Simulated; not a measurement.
# SnSe (model cell, started as wurtzite): phonon inputs changed

Aim: a phonon run on SnSe (model cell, started as wurtzite) at the usual settings, then tests of other inputs against it.

Method: DFT PBEsol, scalar-relativistic, plane waves, PAW.

The structure was built from a prototype and need not be the compound's stable phase.

### 1. The structure

Symmetry: P6_3mc, No. 186, hexagonal system. Conventional cell: a = 5.023 Å, b = 5.023 Å, c = 5.993 Å, α = 90.00°, β = 90.00°, γ = 120.00°. Nearest to Sn lie 5 Se at 2.90 to 3.07 Å. Nearest to Se lie 5 Sn at 2.90 to 3.07 Å. Farther neighbours and most contacts between anions are not listed.

### 2. The dispersion

The cell comes from relaxations at this level that are not shown. The mesh has a single point along some directions, so zone-edge points there are not solved. Linear response on a 2×2×1 q mesh gives force constants as far as a supercell of that size would.

input.yaml

```yaml
crystal:
  lattice:
    - [5.0227379364, 0.0, 0.0]
    - [-2.5113689682, 4.3498186495, 0.0]
    - [0.0, 0.0, 5.9930844307]
  atoms:
    - { symbol: Sn, position: [0.3333333333, 0.6666666667, -0.0566756714] }
    - { symbol: Sn, position: [0.6666666667, 0.3333333333, 0.4433243286] }
    - { symbol: Se, position: [0.3333333333, 0.6666666667, 0.4316756714] }
    - { symbol: Se, position: [0.6666666667, 0.3333333333, 0.9316756714] }
kpoints:
  mp_grid: { grid: [10, 10, 6] }
hamiltonian:
  xc: pbesol
scf:
  occupations: { method: fixed }
output:
  eigenvalues: true
phonons:
  method: dfpt
  qmesh: [2, 2, 1]
  temperatures: { t_max: 1000, t_step: 50 }
  qpath:
    path:
      - [[0.0, 0.0, 0.0], [0.5, 0.0, 0.0], [0.33333333, 0.33333333, 0.0], [0.0, 0.0, 0.0], [0.0, 0.0, 0.5], [0.5, 0.0, 0.5], [0.33333333, 0.33333333, 0.5], [0.0, 0.0, 0.5]]
      - [[0.5, 0.0, 0.5], [0.5, 0.0, 0.0]]
      - [[0.33333333, 0.33333333, 0.5], [0.33333333, 0.33333333, 0.0]]
    npoints: 10
  dielectric: false
```

Started as:

```
> dft run input.yaml --threads 4 --pin off --max-ram 7168MiB --backend cpu --events-out ev --progress --plain --runs-dir out
```

Numbers of over 12 decimals in the logs are rounded to 6 here.

The program printed:

```text
Engine: dft, aarch64-unknown-linux-gnu
Pseudopotentials: kind: paw
Pseudopotential: Sn, paw, valence charge 14, recommended cutoff 420 eV (normal), Sn.paw
Pseudopotential: Se, paw, valence charge 16, recommended cutoff 420 eV (normal), Se.paw
Functional definition: PBEsol
  exchange = pbesol_x
  correlation = pbesol_c
Crystal: 4 atoms, lattice volume = 130.937 Å³
Basis set: ecut = 420 eV, 2595 PW (Γ), exchange–correlation on 72×72×96 points (8 copies of the dense FFT grid, shifted against one another)
Bands: 36, of which v1, the nominal top of the filled ones, is band 30 counted from 1 (29 counted from 0)
Symmetry: 12 space group operations
k-points: 56 of 600 (time reversal used)
Non-local potential: Sn, projectors of the file, l = 0: 2, l = 1: 2, l = 2: 2, l = 3: 2
Non-local potential: Se, projectors of the file, l = 0: 2, l = 1: 2, l = 2: 3, l = 3: 1
PAW form: soft (Blöchl's): semilocal exchange-correlation on the pseudo side does not see the compensation charge
PAW frozen core: Sn, regenerated for the run's functional, and the local potential with it (the file was generated under x = pbe(κ = 0.804, μ = 0.219515), c = pbe(β = 0.066725))
PAW frozen core: Se, regenerated for the run's functional, and the local potential with it (the file was generated under x = pbe(κ = 0.804, μ = 0.219515), c = pbe(β = 0.066725))
PAW one-centre angular grid: Sn, 590 points (default); XC on 64 Gauss nodes
PAW one-centre angular grid: Se, 590 points (default); XC on 64 Gauss nodes
Initial density: superposition of atomic densities (neutral atoms: chi_scale 0, normalization atom), corrected by the library's trained network
Initial wavefunctions: pseudopotential atomic-orbital guess
Functional: x = pbesol(κ = 0.804, μ = 0.123457), c = pbesol(β = 0.046)
SCF iter   1: F=—  HF=-22749.101921 eV  |F-HF|=—  |Δ(HF+E_count)|=         —  Δρ=1.96e-3  dr2=3.53e-3  ethr=1.77e-3  ⟨swp⟩=4.9  Hψ=6781  notcnv=0  defer=208
preconditioner: auto → Resta (q_TF=auto, 2.396 Å⁻¹)  ε∞=2.6  [insulator: Δε(μ)=0.455 eV  Ē_g=16.310 eV  n_scr=22 (ndim 8)  ℏωp=20.5 eV  f_vac=0.158  ε∞_Penn≈2.6]
SCF iter   2: F=—  HF=-22749.099993 eV  |F-HF|=—  |Δ(HF+E_count)|=   1.93e-3  Δρ=1.08e-3  dr2=1.18e-3  ethr=5.88e-6  ⟨swp⟩=3.0  Hψ=4261  notcnv=0  defer=222
SCF iter   3: F=—  HF=-22749.100487 eV  |F-HF|=—  |Δ(HF+E_count)|=   4.93e-4  Δρ=3.09e-4  dr2=2.07e-4  ethr=1.97e-6  ⟨swp⟩=2.0  Hψ=3158  notcnv=0  defer=222
SCF iter   4: F=—  HF=-22749.100486 eV  |F-HF|=—  |Δ(HF+E_count)|=   1.69e-7  Δρ=1.12e-4  dr2=4.36e-5  ethr=3.45e-7  ⟨swp⟩=2.0  Hψ=3044  notcnv=0  defer=205
SCF iter   5: F=—  HF=-22749.100529 eV  |F-HF|=—  |Δ(HF+E_count)|=   4.31e-5  Δρ=5.21e-5  dr2=5.44e-6  ethr=7.27e-8  ⟨swp⟩=2.5  Hψ=3493  notcnv=0  defer=114
SCF iter   6: F=—  HF=-22749.100529 eV  |F-HF|=—  |Δ(HF+E_count)|=   3.03e-7  Δρ=1.11e-5  dr2=3.66e-7  ethr=9.07e-9  ⟨swp⟩=2.0  Hψ=3604  notcnv=0  defer=92
SCF iter   7: F=—  HF=-22749.100530 eV  |F-HF|=—  |Δ(HF+E_count)|=   6.43e-7  Δρ=3.73e-6  dr2=2.89e-8  ethr=6.10e-10  ⟨swp⟩=2.0  Hψ=3604  notcnv=0  defer=92
SCF iter   8: F=—  HF=-22749.100530 eV  |F-HF|=—  |Δ(HF+E_count)|=   1.93e-7  Δρ=1.71e-6  dr2=2.92e-9  ethr=4.81e-11  ⟨swp⟩=2.2  Hψ=3615  notcnv=0  defer=92
SCF iter   9: F=—  HF=-22749.100530 eV  |F-HF|=—  |Δ(HF+E_count)|=   6.76e-9  Δρ=3.00e-7  dr2=1.52e-10  ethr=4.86e-12  ⟨swp⟩=2.0  Hψ=3604  notcnv=0  defer=92
SCF iter  10: F=-22749.100530 eV  HF=-22749.100530 eV  |F-HF|=2.55e-11  |Δ(HF+E_count)|=  4.87e-10  Δρ=7.02e-8  dr2=6.77e-12  ethr=1.00e-12  ⟨swp⟩=11.2  Hψ=12498  notcnv=0
SCF 1 converged in 10 iterations: F = -22749.100530 eV  dr2 = 6.77e-12
  greatest PAW one-centre occupation: 1.000 electrons in one spin orbital (limit 2), on the Se atom at site 3 (counted from 0), in its partial waves of l = 2
NSCF: frozen V_eff on 56 k-points
NSCF: frozen V_eff on 172 k-points
DFPT response loops at q = (0, 0, 0) (fractional): preconditioner auto → none (the input reference at scf.mixing.eps_inf says where Resta's filter doesn't serve); β = 0.50; Broyden in place of MSR1
NSCF: frozen V_eff on 344 k-points
DFPT response loops at q = (0, -0.5, 0) (fractional): mixed as the last ones told, above
SCF converged after 10 iterations
Free energy (F): -22749.100530 eV
Harris-Foulkes:  -22749.100530 eV  (|F-HF|=2.55e-11)
Internal energy: -22749.100530 eV  (E = F + TS)
E sigma→0 (E₀):  -22749.100530 eV
Fermi energy:    7.095318 eV
--- Per-component energies (eV) ---
  E_band       = -1087.205412
  E_kinetic    = 607.426700
  E_local      = -7848.643380  (includes V_loc(G=0)·N_el)
  E_nonlocal   = -1247.539029
  E_hartree    = 4026.503790
  E_xc         = -966.314072
  E_vxc        = -390.529286  (∫ρ·V_xc dr)
  E_paw        = -11857.871956  (= ΣΔE_a)
  E_vpaw       = -260.926686  (= ΣTr[D̂ρ^β])
  E_aug_tail   = -0.001136  (compensation charges beyond the density's cutoff)
  E_ewald      = -5465.248027
  E_core_change = 2.586580  (= ΣΔE_core)
  E_smearing   = -0.000000  (= −TS)
  E_closure    = 0.000000  (closes the sum)
  Σ components = -22749.100530   (vs F -22749.100530, Δ=0.00e0)
--- Band table (eV; the first three rows and the last of 56) ---
  k-point 0: bands = [... 26 lower, 3.1172, 4.5020, 4.5020, 4.5464, 7.9112, 7.9112, 9.5822, 9.5822, ... 2 higher]
  k-point 1: bands = [... 26 lower, 3.1985, 4.4007, 4.4007, 5.1010, 7.9188, 7.9188, 9.3467, 9.3467, ... 2 higher]
  k-point 2: bands = [... 26 lower, 3.8012, 4.1255, 4.1255, 6.0313, 8.0346, 8.0346, 8.5861, 8.8424, ... 2 higher]
  k-point 55: bands = [... 26 lower, 4.9872, 4.9872, 7.0953, 7.0953, 7.5565, 7.5565, 8.6868, 8.6868, ... 2 higher]
--- Phonons (Γ-DFPT): 4 representative perturbations + reference (Σ response iterations 12) ---
  ASR residual: 1.274e-4 → 0.000e0 eV/Å²; symmetrization residual: 1.708e-5 eV/Å²
  ASR residual per site (eV/Å²): 1.27e-4 1.27e-4 4.70e-5 4.70e-5
  Γ frequencies (cm⁻¹): 0.00 0.00 0.00 30.14 45.04 45.04 61.97 86.37 118.17 118.17 121.69 121.69
--- Phonons (arbitrary-q DFPT): 2 irreducible q on the 2×2×1 mesh ---
  q = [0.0000, 0.0000, 0.0000] (star 1, of the zone-centre solve; hermiticity 1.17e-5, symmetrization 2.03e-11): -0.00 -0.00 0.00 30.14 45.04 45.04 61.97 86.37 118.17 118.17 121.69 121.69
  q = [0.0000, -0.5000, 0.0000] (star 3, 6 solved perturbations on 172 of 600 k-point pairs; hermiticity 6.02e-6, symmetrization 8.43e-13): -21.99 40.47 40.85 54.23 75.74 77.72 83.24 86.12 90.08 102.27 115.09 131.22
  sum rule: each row above includes the acoustic sum rule's correction from the zone centre's row sums; it moved no ω² by more than (0.54 cm⁻¹)²
  mesh force constants: q→R imaginary residual 7.45e-18; ASR residual 1.274e-4 → 0.000e0 eV/Å²; symmetrization residual 2.220e-15 eV/Å²
  interpolated dispersion: 93 rows × 12 modes
  density of states and harmonic sums: on the 14×14×11 q-mesh, interpolated from the force constants of a 2×2×1 supercell (no non-analytic term)
  largest difference from the sums on the solved wave vectors: F 3.66e-1 eV, S 4.82e-4 and C_V 1.16e-4 eV/K
  zero-point energy: 0.055781 eV/cell   skipped modes (ω ≤ 0): 32, of them read as no rigid motion or as one in doubt: 29 (1.572e-1 modes/cell left out, lowest -21.99 cm⁻¹)   left out of the sums: 1.32e-2 of the cell's modes: C_V's classical limit lies that fraction below 3 k_B per atom; for a crystal, a wire or a layer, F and S can be off by more, and a phonons.interpolated_qmesh denser along its periods is the remedy for the sampling
```

Run time: 6.5 min. Hardware: 4 threads of Arm Neoverse N1, shared host; peak memory 2.1 GiB.

In the SCF lines HF is the Harris–Foulkes energy and dr2 the Hartree energy of the density residual, in eV; the loop may stop once dr2 is under the threshold and the program's other checks hold. Hψ counts applications of the Hamiltonian.

Numbers from this step:

| Item | Value |
| --- | --- |
| gap on the k-mesh | 0.4612 eV |
| volume per atom | 32.73 Å³ |
| sum-rule residual before enforcement | 1.27e-4 eV/Å² |
| point group | 6mm |
| highest optical mode at the zone centre (no LO-TO term) | 121.7 cm⁻¹ |
| lowest optical zone-centre mode | 30.14 cm⁻¹ |
| lowest mode on the q mesh (acoustic modes at Γ apart) | -21.99 cm⁻¹ |
| highest frequency at a solved wavevector (no LO-TO term at Γ) | 131.2 cm⁻¹ |

Frequencies (cm⁻¹) solved at each irreducible wavevector; negative means imaginary. Frequencies by wavevector, by row:

| q in reciprocal lattice units | star | mode 1 | mode 2 | mode 3 | mode 4 | mode 10 | mode 11 | mode 12 |
| --- | --- | --- | --- | --- | --- | --- | --- | --- |
| 0 0 0 | 1 | 0 | 0 | 0 | 30.1 | 118.2 | 121.7 | 121.7 |
| 0 -0.5 0 | 3 | -22 | 40.5 | 40.9 | 54.2 | 102.3 | 115.1 | 131.2 |

Symmetry leaves 2 wavevectors to solve. The lowest mode among them, the acoustic zeros apart, lies at q = (0, -0.5, 0) and is imaginary, 22.0i cm⁻¹, so the energy falls along it.

### 3. Test: finite displacements in a 3×3×5 supercell

The change under test: finite displacements in a 3×3×5 supercell. Against the base run the input also has a cap on SCF iterations.

Changes to input.yaml since step 2:

```diff
@@ -16,2 +16,3 @@
   occupations: { method: fixed }
+  max_iter: 90
 output:
@@ -19,4 +20,4 @@
 phonons:
-  method: dfpt
-  qmesh: [2, 2, 1]
+  method: fd
+  supercell: [3, 3, 5]
   temperatures: { t_max: 1000, t_step: 50 }
@@ -28,2 +29 @@
     npoints: 10
-  dielectric: false
```

The program printed:

```text
Error: 3 input errors — fix all and re-run
  1. invalid value for `phonons.supercell`: axis 0: the count 3 must divide kpoints.mp_grid.grid dimension 10 — the displaced supercells solve the k-mesh folded onto them, whose points must be the deck's own; the next dimension that the batch's repeats divide is 12
  2. invalid value for `phonons.supercell`: axis 1: the count 3 must divide kpoints.mp_grid.grid dimension 10 — the displaced supercells solve the k-mesh folded onto them, whose points must be the deck's own; the next dimension that the batch's repeats divide is 12
  3. invalid value for `phonons.supercell`: axis 2: the count 5 must divide kpoints.mp_grid.grid dimension 6 — the displaced supercells solve the k-mesh folded onto them, whose points must be the deck's own; the next dimension that the batch's repeats divide is 10
```

Elapsed: 0.02 s, on 4 threads; peak memory 0.12 GiB.

The program refused the input before any cycle.

The program's message: “Error: 3 input errors — fix all and re-run
  1. invalid value for `phonons.supercell`: axis 0: the count 3 must divide kpoints.mp_grid.grid dimension 10 — the displaced supercells solve the k-mesh fol …”

The fault put into the input: a supercell that doesn't divide the k mesh.

### 4. Results

| Item | Value |
| --- | --- |
| highest optical mode at the zone centre (no LO-TO term), base | 122 cm⁻¹ |
| lowest optical zone-centre mode, base | 30.1 cm⁻¹ |

**Reading.** With finite displacements in a 3×3×5 supercell the run was refused at the start: a supercell that doesn't divide the k mesh. The base run itself has imaginary modes: it ran to its end, but the structure is not a minimum. The q mesh is too sparse to interpolate, so only the solved wavevectors are given. Where the field response was not run the interpolation lacks the dipole term, so the LO-TO splitting is missing from branches, density of states and sums. Spin-orbit coupling is left out, which can matter for the heavy elements here. The starting cell was built on a prototype and not taken from a measurement, so the phase need not exist. These are harmonic frequencies at zero temperature: anharmonic shifts, linewidths and thermal expansion are left out.

[Logs are printed without paths, hosts, clocks, repeated set-up lines and the standing remarks that a program may print on its own settings, such as how far it seeks lower states.]

[Hosts, paths, dates, database ids (printed as entryN), source tags and the programs' standing remarks are cut or masked in the printed files.]
